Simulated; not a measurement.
# WS2 monolayer (1T): phonon inputs changed, part 2 of 2

Aim: a phonon run on WS2 monolayer (1T) at the usual settings, then tests of other inputs against it.

DFT PBEsol, scalar-relativistic, plane waves, PAW; PAW set soft_1.

So far, highest frequency on the path or at a solved wavevector (cm⁻¹): step 3 (the dispersion) 387.

## Step 4: Test: field response on

The change under test: field response on. The response to a static field needs a gap. Against the base run the input also has no q mesh and a cap on SCF iterations.

input.yaml reads:

```yaml
crystal:
  lattice:
    - [3.1452997703, 0.0, 0.0]
    - [-1.5726498852, 2.7239095036, 0.0]
    - [0.0, 0.0, 29.504]
  atoms:
    - { symbol: W, position: [0.0, 0.0, 0.3389370933] }
    - { symbol: S, position: [0.3333333333, 0.6666666667, 0.392828632] }
    - { symbol: S, position: [0.6666666667, 0.3333333333, 0.2850455545] }
  periodic: [true, true, false]
kpoints:
  mp_grid: { grid: [18, 18, 1] }
hamiltonian:
  xc: pbesol
  pseudopotentials: { kind: paw, paw: { folder: soft_1 }, xc_functional: pbe }
scf:
  occupations: { method: methfessel_paxton, width: 0.2 }
  max_iter: 90
output:
  eigenvalues: true
phonons:
  method: dfpt
  dielectric: true
```

Started as:

```bash
> dft run input.yaml --threads 4 --pin off --max-ram 16384MiB --backend cpu --events-out ev --progress --plain --runs-dir out
```

Numbers of over 12 decimals in the logs are rounded to 6 here.

What it wrote:

```text
Warning: phonons.dielectric: true without phonons.rigid_motions: the static dielectric tensor ε⁰ will be withheld (ε∞, Z* and the rows of modes are given); for a crystal or a slab, whose only rigid motions are the translations, set phonons.rigid_motions: translations
Warning: crystal.symmetry: narrowed to the stabiliser of the run's FFT grids — unitary ops 12 → 6. A phonons.method: dfpt run fills in the rows of the dynamical matrix that it does not solve by its symmetry operations, which is exact only for operations that map its FFT grids onto themselves: filled in by any other, the frequencies could depend on the order in which like atoms are typed, or, by more than the grids' own error, on where the crystal sits among the grids' points. Excluded: 6 operations. The run can therefore solve more perturbations, solve them on more k-points, or both, and cost more. [rest of the remark cut]
Engine: dft, aarch64-unknown-linux-gnu
Pseudopotentials: kind: paw
Pseudopotential: W, paw, valence charge 14, recommended cutoff 420 eV (normal), soft_1/W.paw
Pseudopotential: S, paw, valence charge 6, recommended cutoff 420 eV (normal), soft_1/S.paw
Functional definition: PBEsol
  exchange = pbesol_x
  correlation = pbesol_c
Crystal: 3 atoms, lattice volume = 252.776 Å³
Basis set: ecut = 420 eV, 4923 PW (Γ), exchange–correlation on 48×48×400 points (8 copies of the dense FFT grid, shifted against one another)
Bands: 17, of which v1, the nominal top of the filled ones, is band 13 counted from 1 (12 counted from 0)
Symmetry: 12 space group operations
k-points: 91 of 324 (irreducible under 2 space group operations, time reversal used)
Non-local potential: W, projectors of the file, l = 0: 3, l = 1: 2, l = 2: 2, l = 3: 1
Non-local potential: S, projectors of the file, l = 0: 2, l = 1: 2, l = 2: 1
PAW form: soft (Blöchl's): semilocal exchange-correlation on the pseudo side does not see the compensation charge
PAW frozen core: W, regenerated for the run's functional, and the local potential with it (the file was generated under x = pbe(κ = 0.804, μ = 0.219515), c = pbe(β = 0.066725))
PAW frozen core: S, regenerated for the run's functional, and the local potential with it (the file was generated under x = pbe(κ = 0.804, μ = 0.219515), c = pbe(β = 0.066725))
PAW one-centre angular grid: W, 590 points (default); XC on 64 Gauss nodes
PAW one-centre angular grid: S, 110 points (default); XC on 64 Gauss nodes
Initial density: superposition of atomic densities (neutral atoms: chi_scale 0, normalization atom)
Initial wavefunctions: pseudopotential atomic-orbital guess
Functional: x = pbesol(κ = 0.804, μ = 0.123457), c = pbesol(β = 0.046)
SCF iter   1: F=—  HF=-12029.580293 eV  |F-HF|=—  |Δ(HF+E_count)|=         —  Δρ=2.03e-2  dr2=1.22e0  ethr=3.10e-3  ⟨swp⟩=16.8  Hψ=17268  notcnv=0
[...]
SCF iter   5: F=—  HF=-12029.159154 eV  |F-HF|=—  |Δ(HF+E_count)|=   3.90e-4  S|Δr|=    0.00e0  Δρ=1.71e-4  dr2=3.35e-5  ethr=6.15e-6  ⟨swp⟩=3.7  Hψ=3654  notcnv=0
SCF iter   6: F=—  HF=-12029.159178 eV  |F-HF|=—  |Δ(HF+E_count)|=   2.39e-5  S|Δr|=    0.00e0  Δρ=2.84e-5  dr2=2.81e-6  ethr=1.29e-7  ⟨swp⟩=3.7  Hψ=3836  notcnv=0
SCF iter   7: F=—  HF=-12029.159064 eV  |F-HF|=—  |Δ(HF+E_count)|=   1.13e-4  S|Δr|=    0.00e0  Δρ=6.76e-6  dr2=8.77e-8  ethr=1.08e-8  ⟨swp⟩=3.7  Hψ=3351  notcnv=0
SCF iter   8: F=—  HF=-12029.159065 eV  |F-HF|=—  |Δ(HF+E_count)|=   1.69e-7  S|Δr|=    0.00e0  Δρ=1.47e-6  dr2=4.79e-9  ethr=3.37e-10  ⟨swp⟩=3.3  Hψ=3526  notcnv=0
SCF iter   9: F=—  HF=-12029.159065 eV  |F-HF|=—  |Δ(HF+E_count)|=   8.99e-9  S|Δr|=    0.00e0  Δρ=5.66e-7  dr2=5.88e-10  ethr=1.84e-11  ⟨swp⟩=3.7  Hψ=3893  notcnv=0
SCF iter  10: F=-12029.159065 eV  HF=-12029.159065 eV  |F-HF|=3.27e-11  |Δ(HF+E_count)|=  4.80e-10  S|Δr|=    0.00e0  Δρ=1.26e-7  dr2=3.04e-11  ethr=1.00e-12  ⟨swp⟩=17.7  Hψ=15711  notcnv=0
SCF 1 converged in 10 iterations: F = -12029.159065 eV  dr2 = 3.04e-11
[...]
Step failed. What follows is not a result of the run: it is the report of the last solve that finished, which converged after 10 SCF iterations.
Free energy (F): -12029.159065 eV
Harris-Foulkes:  -12029.159065 eV  (|F-HF|=3.27e-11)
Internal energy: -12029.162084 eV  (E = F + TS)
E sigma→0 (E₀):  -12029.159819 eV
Entropy (-TS):   0.003020 eV (1.007 meV/atom)
Fermi energy:    -4.888025 eV
Step filling:    the computed levels leave a gap of 0.0070 eV = 0.0 smearing widths at the electron count; against every level under it full and every level over it empty, smearing changes F+E_penalty+E_count by +0.582 meV and its σ→0 estimate by -0.173 meV
--- Per-component energies (eV) ---
  E_band       = -623.908062
  E_kinetic    = 634.404430
  E_local      = -43856.252812  (includes V_loc(G=0)·N_el)
  E_nonlocal   = 46.946358
  E_hartree    = 21565.584248
  E_xc         = -442.162807
  E_vxc        = -396.598278  (∫ρ·V_xc dr)
  E_paw        = -9635.721140  (= ΣΔE_a)
  E_vpaw       = -183.576268  (= ΣTr[D̂ρ^β])
  E_aug_tail   = 0.000156  (compensation charges beyond the density's cutoff)
  E_ewald      = 19657.693726
  E_core_change = 0.345757  (= ΣΔE_core)
  E_smearing   = 0.003020  (= −TS)
  E_closure    = -0.000000  (closes the sum)
  Σ components = -12029.159065   (vs F -12029.159065, Δ=0.00e0)
--- Band table (eV; the first three rows and the last of 91) ---
  k-point 0: bands = [... 9 lower, -8.2893, -5.9975, -5.6835, -5.6835, -5.2435, -5.2435, -1.3841, -1.3841]
  k-point 1: bands = [... 9 lower, -8.0586, -6.2536, -6.0143, -5.9159, -5.0053, -4.9187, -1.5760, -1.4082]
  k-point 2: bands = [... 9 lower, -7.7866, -7.0456, -6.4513, -5.9838, -4.7734, -4.5001, -1.9564, -1.4503]
  k-point 90: bands = [... 9 lower, -9.4931, -9.3849, -8.2914, -5.0989, -4.5523, -2.5476, -2.3669, -0.1923]
End of that report.
Error: Γ-DFPT ε∞ and Z* are undefined for a ground state with partly filled bands, as here, since free carriers in a crystal screen a static homogeneous field. In a gapped crystal the cause is smearing tails, as with the default Fermi–Dirac width of 0.1 eV at gaps under some 2 eV. If the crystal has a gap, set `scf.occupations.method: fixed`, or, in a phonon run without `phonons.dynamical_quadrupoles`, leave `phonons [...]
```

Run time: 9.5 s. Hardware: 4 threads of Arm Neoverse V1, shared host; peak memory 0.72 GiB.

The run ended with an error after its SCF cycle had converged; no result of it is taken.

The fault put into the input: a field response asked of a metal.

## Step 5: Test: response accuracy low

The change under test: response accuracy low. The key sets when the response loops end. Against the base run the input also has a 2×2×1 q mesh.

Changes to input.yaml since step 4:

```diff
@@ -17,3 +17,2 @@
   occupations: { method: methfessel_paxton, width: 0.2 }
-  max_iter: 90
 output:
@@ -22,2 +21,11 @@
   method: dfpt
-  dielectric: true
+  qmesh: [2, 2, 1]
+  temperatures: { t_max: 1000, t_step: 50 }
+  qpath:
+    path:
+      - [0.0, 0.0, 0.0]
+      - [0.5, 0.0, 0.0]
+      - [0.33333333, 0.33333333, 0.0]
+      - [0.0, 0.0, 0.0]
+    npoints: 10
+  response_accuracy: low
```

What it wrote:

```text
[...]
Crystal: 3 atoms, lattice volume = 252.776 Å³
Basis set: ecut = 420 eV, 4923 PW (Γ), exchange–correlation on 48×48×400 points (8 copies of the dense FFT grid, shifted against one another)
Bands: 17, of which v1, the nominal top of the filled ones, is band 13 counted from 1 (12 counted from 0)
Symmetry: 12 space group operations
k-points: 37 of 324 (irreducible under 6 space group operations, time reversal used)
[...]
SCF iter   1: F=—  HF=-12029.580221 eV  |F-HF|=—  |Δ(HF+E_count)|=         —  Δρ=2.03e-2  dr2=1.22e0  ethr=3.10e-3  ⟨swp⟩=16.5  Hψ=6941  notcnv=0
[...]
SCF iter  11: F=-12029.159065 eV  HF=-12029.159065 eV  |F-HF|=3.64e-12  |Δ(HF+E_count)|=  6.18e-11  S|Δr|=    0.00e0  Δρ=7.52e-9  dr2=1.34e-13  ethr=1.00e-12  ⟨swp⟩=15.2  Hψ=5490  notcnv=0
SCF 1 converged in 11 iterations: F = -12029.159065 eV  dr2 = 1.34e-13
[...]
SCF converged after 11 iterations
[...]
Free energy (F): -12029.159065 eV
[...]
Internal energy: -12029.162084 eV  (E = F + TS)
E sigma→0 (E₀):  -12029.159819 eV
Entropy (-TS):   0.003020 eV (1.007 meV/atom)
Fermi energy:    -4.888024 eV
[...]
--- Band table (eV; the first three rows and the last of 37) ---
  k-point 0: bands = [... 9 lower, -8.2893, -5.9975, -5.6835, -5.6835, -5.2435, -5.2435, -1.3841, -1.3841]
  k-point 1: bands = [... 9 lower, -8.0586, -6.2536, -6.0143, -5.9159, -5.0053, -4.9187, -1.5760, -1.4082]
  k-point 2: bands = [... 9 lower, -7.7866, -7.0456, -6.4513, -5.9838, -4.7734, -4.5001, -1.9564, -1.4503]
  k-point 36: bands = [... 9 lower, -9.1335, -9.1335, -9.0807, -4.2888, -4.2888, -3.8400, -1.1442, -1.1442]
[...]
ASR residual: 1.929e-4 → 0.000e0 eV/Å²; symmetrization residual: 1.014e-4 eV/Å²
[...]
ASR residual per site (eV/Å²): 1.93e-4 1.14e-4 1.04e-4
  Γ frequencies (cm⁻¹): 0.00 0.00 0.00 225.84 225.84 276.00 276.00 371.30 383.39
--- Phonons (arbitrary-q DFPT): 2 irreducible q on the 2×2×1 mesh ---
[...]
interpolated dispersion: 31 rows × 9 modes
[...]
```

Wall time 2.2 min (4 threads); peak memory 1.4 GiB; 8.6 min of CPU time.

This step gave:

```yaml
sum_rule_residual_before_enforcement: 1.93e-4 eV/Å²
highest_frequency_on_the_path_or_at_a_solved_wavevector: 383.4 cm⁻¹
```

Frequencies (cm⁻¹) solved at each irreducible wavevector; negative means imaginary. Frequencies by wavevector, by row:

```
q in reciprocal lattice units  star  mode 1  mode 2  mode 3  mode 4  mode 5  mode 6  mode 7  mode 8  mode 9
                        0 0 0     1       0       0       0   225.8   225.8     276     276   371.3   383.4
                     0 -0.5 0     3    -212    56.1   117.2   281.8   298.9   325.7   342.1   359.9   373.5
```

Patterns of degenerate modes are one choice out of their space. Modes at Γ, with each element's share of the kinetic energy:

```
mode  frequency (cm⁻¹)  symmetry  W %  S %
   1               0.0  acoustic   74   26
   2               0.0  acoustic   74   26
   3               0.0  acoustic   74   26
   4             225.8        Eu   26   74
   5             225.8        Eu   26   74
   6             276.0        Eg    0  100
   7             276.0        Eg    0  100
   8             371.3       A1g    0  100
   9             383.4       A2u   26   74
```

With response accuracy low the modes at Γ move by less than 0.1 cm⁻¹.

## Step 6: Test: a typed displacement of 0.0005 Å

The change under test: a typed displacement of 0.0005 Å. A short step drowns in force noise and a long one picks up anharmonic terms. Against the base run the input also has finite displacements, to which this key belongs, in place of linear response, in a 2×2×1 supercell.

Changes to input.yaml since step 5:

```diff
@@ -20,4 +20,4 @@
 phonons:
-  method: dfpt
-  qmesh: [2, 2, 1]
+  method: fd
+  supercell: [2, 2, 1]
   temperatures: { t_max: 1000, t_step: 50 }
@@ -30,2 +30,2 @@
     npoints: 10
-  response_accuracy: low
+  amplitude: 0.0005
```

What it wrote:

```text
[...]
Crystal: 12 atoms, lattice volume = 1011.103 Å³
Basis set: ecut = 420 eV, 19899 PW (Γ), exchange–correlation on 90×90×400 points (8 copies of the dense FFT grid, shifted against one another)
Bands: 68, of which v1, the nominal top of the filled ones, is band 52 counted from 1 (51 counted from 0)
Symmetry: 48 space group operations
k-points: 12 of 81
[...]
SCF iter   1: F=—  HF=-48116.636258 eV  |F-HF|=—  |Δ(HF+E_count)|=         —  Δρ=5.79e-9  dr2=2.32e-13  ethr=1.00e-12  ⟨swp⟩=2.9  Hψ=2024  notcnv=0
[...]
SCF iter   2: F=-48116.636258 eV  HF=-48116.636258 eV  |F-HF|=7.28e-12  |Δ(HF+E_count)|=  7.28e-12  S|Δr|=    0.00e0  Δρ=1.96e-9  dr2=9.00e-14  ethr=1.00e-12  ⟨swp⟩=8.8  Hψ=4704  notcnv=0
SCF 1 converged in 2 iterations: F = -48116.636258 eV  dr2 = 9.00e-14
[...]
Symmetry: 2 space group operations
k-points: 25 of 81 (time reversal used)
iter 1 solved again at ethr=5.74e-10 eV; its pass at ethr=3.10e-3 eV (dr2=5.96e-7 eV) is discarded
[...]
SCF iter   7: F=-48116.636258 eV  HF=-48116.636258 eV  |F-HF|=1.09e-10  |Δ(HF+E_count)|=  1.24e-10  S|Δr|=    0.00e0  Δρ=7.43e-9  dr2=2.20e-13  ethr=1.00e-12  ⟨swp⟩=6.4  Hψ=11083  notcnv=0
SCF 2 converged in 7 iterations: F = -48116.636258 eV  dr2 = 2.20e-13
Symmetry: 6 space group operations
k-points: 12 of 81 (time reversal used)
[...]
SCF iter   8: F=-48116.636256 eV  HF=-48116.636256 eV  |F-HF|=3.64e-11  |Δ(HF+E_count)|=  2.91e-11  S|Δr|=    0.00e0  Δρ=1.66e-9  dr2=1.70e-14  ethr=1.00e-12  ⟨swp⟩=8.1  Hψ=4110  notcnv=0
SCF 3 converged in 8 iterations: F = -48116.636256 eV  dr2 = 1.70e-14
[...]
SCF iter   8: F=-48116.636256 eV  HF=-48116.636256 eV  |F-HF|=1.24e-10  |Δ(HF+E_count)|=  7.28e-12  S|Δr|=    0.00e0  Δρ=8.97e-10  dr2=5.60e-15  ethr=1.00e-12  ⟨swp⟩=7.8  Hψ=4115  notcnv=0
SCF 4 converged in 8 iterations: F = -48116.636256 eV  dr2 = 5.60e-15
[...]
SCF iter   8: F=-48116.636257 eV  HF=-48116.636257 eV  |F-HF|=1.67e-10  |Δ(HF+E_count)|=  6.55e-11  S|Δr|=    0.00e0  Δρ=2.34e-9  dr2=5.34e-14  ethr=1.00e-12  ⟨swp⟩=8.2  Hψ=9351  notcnv=0
SCF 5 converged in 8 iterations: F = -48116.636257 eV  dr2 = 5.34e-14
[...]
SCF iter   8: F=-48116.636257 eV  HF=-48116.636257 eV  |F-HF|=1.46e-11  |Δ(HF+E_count)|=  8.00e-11  S|Δr|=    0.00e0  Δρ=4.93e-9  dr2=8.22e-14  ethr=1.00e-12  ⟨swp⟩=5.8  Hψ=9333  notcnv=0
SCF 6 converged in 8 iterations: F = -48116.636257 eV  dr2 = 8.22e-14
SCF converged after 2 iterations
[...]
Free energy (F): -48116.636258 eV
[...]
Internal energy: -48116.648337 eV  (E = F + TS)
E sigma→0 (E₀):  -48116.639278 eV
Entropy (-TS):   0.012079 eV (1.007 meV/atom)
Fermi energy:    -4.888025 eV
[...]
--- Forces (eV/Å), atoms counted from 1 ---
  atom   1  W     -0.00000000     0.00000000    -0.00000000
  atom   2  S     -0.00000000     0.00000000     0.00011723
  atom   3  S      0.00000000    -0.00000000    -0.00011723
  atom   4  W      0.00000000    -0.00000000     0.00000000
  atom   5  S      0.00000000     0.00000000     0.00011723
  atom   6  S     -0.00000000    -0.00000000    -0.00011723
  atom   7  W     -0.00000000    -0.00000000    -0.00000000
  atom   8  S     -0.00000000     0.00000000     0.00011723
  atom   9  S     -0.00000000    -0.00000000    -0.00011723
  atom  10  W     -0.00000000     0.00000000     0.00000000
  atom  11  S      0.00000000     0.00000000     0.00011723
  atom  12  S      0.00000000    -0.00000000    -0.00011723
  max |Σ_I F_I| component: 8.67e-18 eV/Å
--- Band table (eV; the first three rows and the last of 12) ---
  k-point 0: bands = [... 48 lower, -6.7352, -5.9975, -5.6835, -5.6835, -5.2435, -5.2435, -3.0346, -3.0346, ... 12 higher]
  k-point 1: bands = [... 48 lower, -6.4640, -6.2536, -6.0143, -5.9159, -5.0053, -4.9187, -3.1420, -3.1420, ... 12 higher]
  k-point 2: bands = [... 48 lower, -6.4513, -6.0550, -6.0550, -5.9838, -4.7734, -4.5001, -3.4994, -3.4994, ... 12 higher]
  k-point 11: bands = [... 48 lower, -5.6568, -5.6568, -5.6568, -4.8862, -4.8862, -4.8862, -4.2888, -4.2888, ... 12 higher]
  ° read free of the cell's end (the report's vacuum.weakly_bound_levels)
--- Phonons: 5 displaced members + reference (amplitude 0.0005 Å, Σ member SCF iterations 39) ---
  symmetry images taken by strict's conditions (phonons.symmetry_images: auto; settled by no image being taken that strict refuses)
  ASR residual: 1.760e-4 → 0.000e0 eV/Å²; symmetrization residual: 4.562e-5 eV/Å²
  largest component of a force at the reference: 1.2e-4 eV/Å
  ASR residual per site (eV/Å²): 9.29e-5 1.76e-4 1.76e-4
  Γ frequencies (cm⁻¹): 0.00 0.00 0.00 225.84 225.84 276.00 276.00 371.30 383.39
[...]
```

Run time: 3 min. Hardware: 4 threads; peak memory 2.7 GiB; 12 min of CPU time.

Numbers from this step:

```yaml
atoms_in_the_supercell: 12
sum_rule_residual_before_enforcement: 1.76e-4 eV/Å²
```

Patterns of degenerate modes are one choice out of their space. The modes at Γ (shares of kinetic energy by element, %):

```
mode  frequency (cm⁻¹)  symmetry  W %  S %
   1               0.0  acoustic   74   26
   2               0.0  acoustic   74   26
   3               0.0  acoustic   74   26
   4             225.8        Eu   26   74
   5             225.8        Eu   26   74
   6             276.0        Eg    0  100
   7             276.0        Eg    0  100
   8             371.3       A1g    0  100
   9             383.4       A2u   26   74
```

With finite displacements and a typed displacement of 0.0005 Å in place of linear response, the modes at Γ move by less than 0.1 cm⁻¹.

## Step 7: Outcome

| Item | Value |
| --- | --- |
| highest optical mode at the zone centre (no LO-TO term), base | 383 cm⁻¹ |
| lowest optical zone-centre mode, base | 226 cm⁻¹ |
| highest optical mode at the zone centre (no LO-TO term), response accuracy low | 383 cm⁻¹ |
| lowest optical zone-centre mode, response accuracy low | 226 cm⁻¹ |
| highest optical mode at the zone centre (no LO-TO term), a typed displacement of 0.0005 Å | 383 cm⁻¹ |
| lowest optical zone-centre mode, a typed displacement of 0.0005 Å | 226 cm⁻¹ |

**Reading.** With field response on the run ended with an error: a field response asked of a metal. With response accuracy low the modes at Γ move by less than 0.1 cm⁻¹. With finite displacements and a typed displacement of 0.0005 Å in place of linear response, the modes at Γ move by less than 0.1 cm⁻¹. The base run itself has imaginary modes: it ran to its end, but the structure is not a minimum. With no gap, or one that is small against the smearing, the frequencies hang on the k mesh and the smearing, most of all near Kohn anomalies. In a sheet or slab the interpolated bending branch near Γ is rough, since the rotational sum rule isn't imposed. A semilocal functional can close a gap that the real compound would have, so the metallic treatment may be an artefact of the level. Spin-orbit coupling is left out, which can matter for the heavy elements here. The PAW files were made for PBE and serve the other functionals too. The starting cell was built on a prototype and not taken from a measurement. These are harmonic frequencies at zero temperature: anharmonic shifts, linewidths and thermal expansion are left out.

[Logs are printed without paths, hosts, clocks, repeated set-up lines and the standing remarks that a program may print on its own settings, such as how far it seeks lower states.]

[Hosts, paths, dates, database ids (printed as entryN), source tags and the programs' standing remarks are cut or masked in the printed files.]
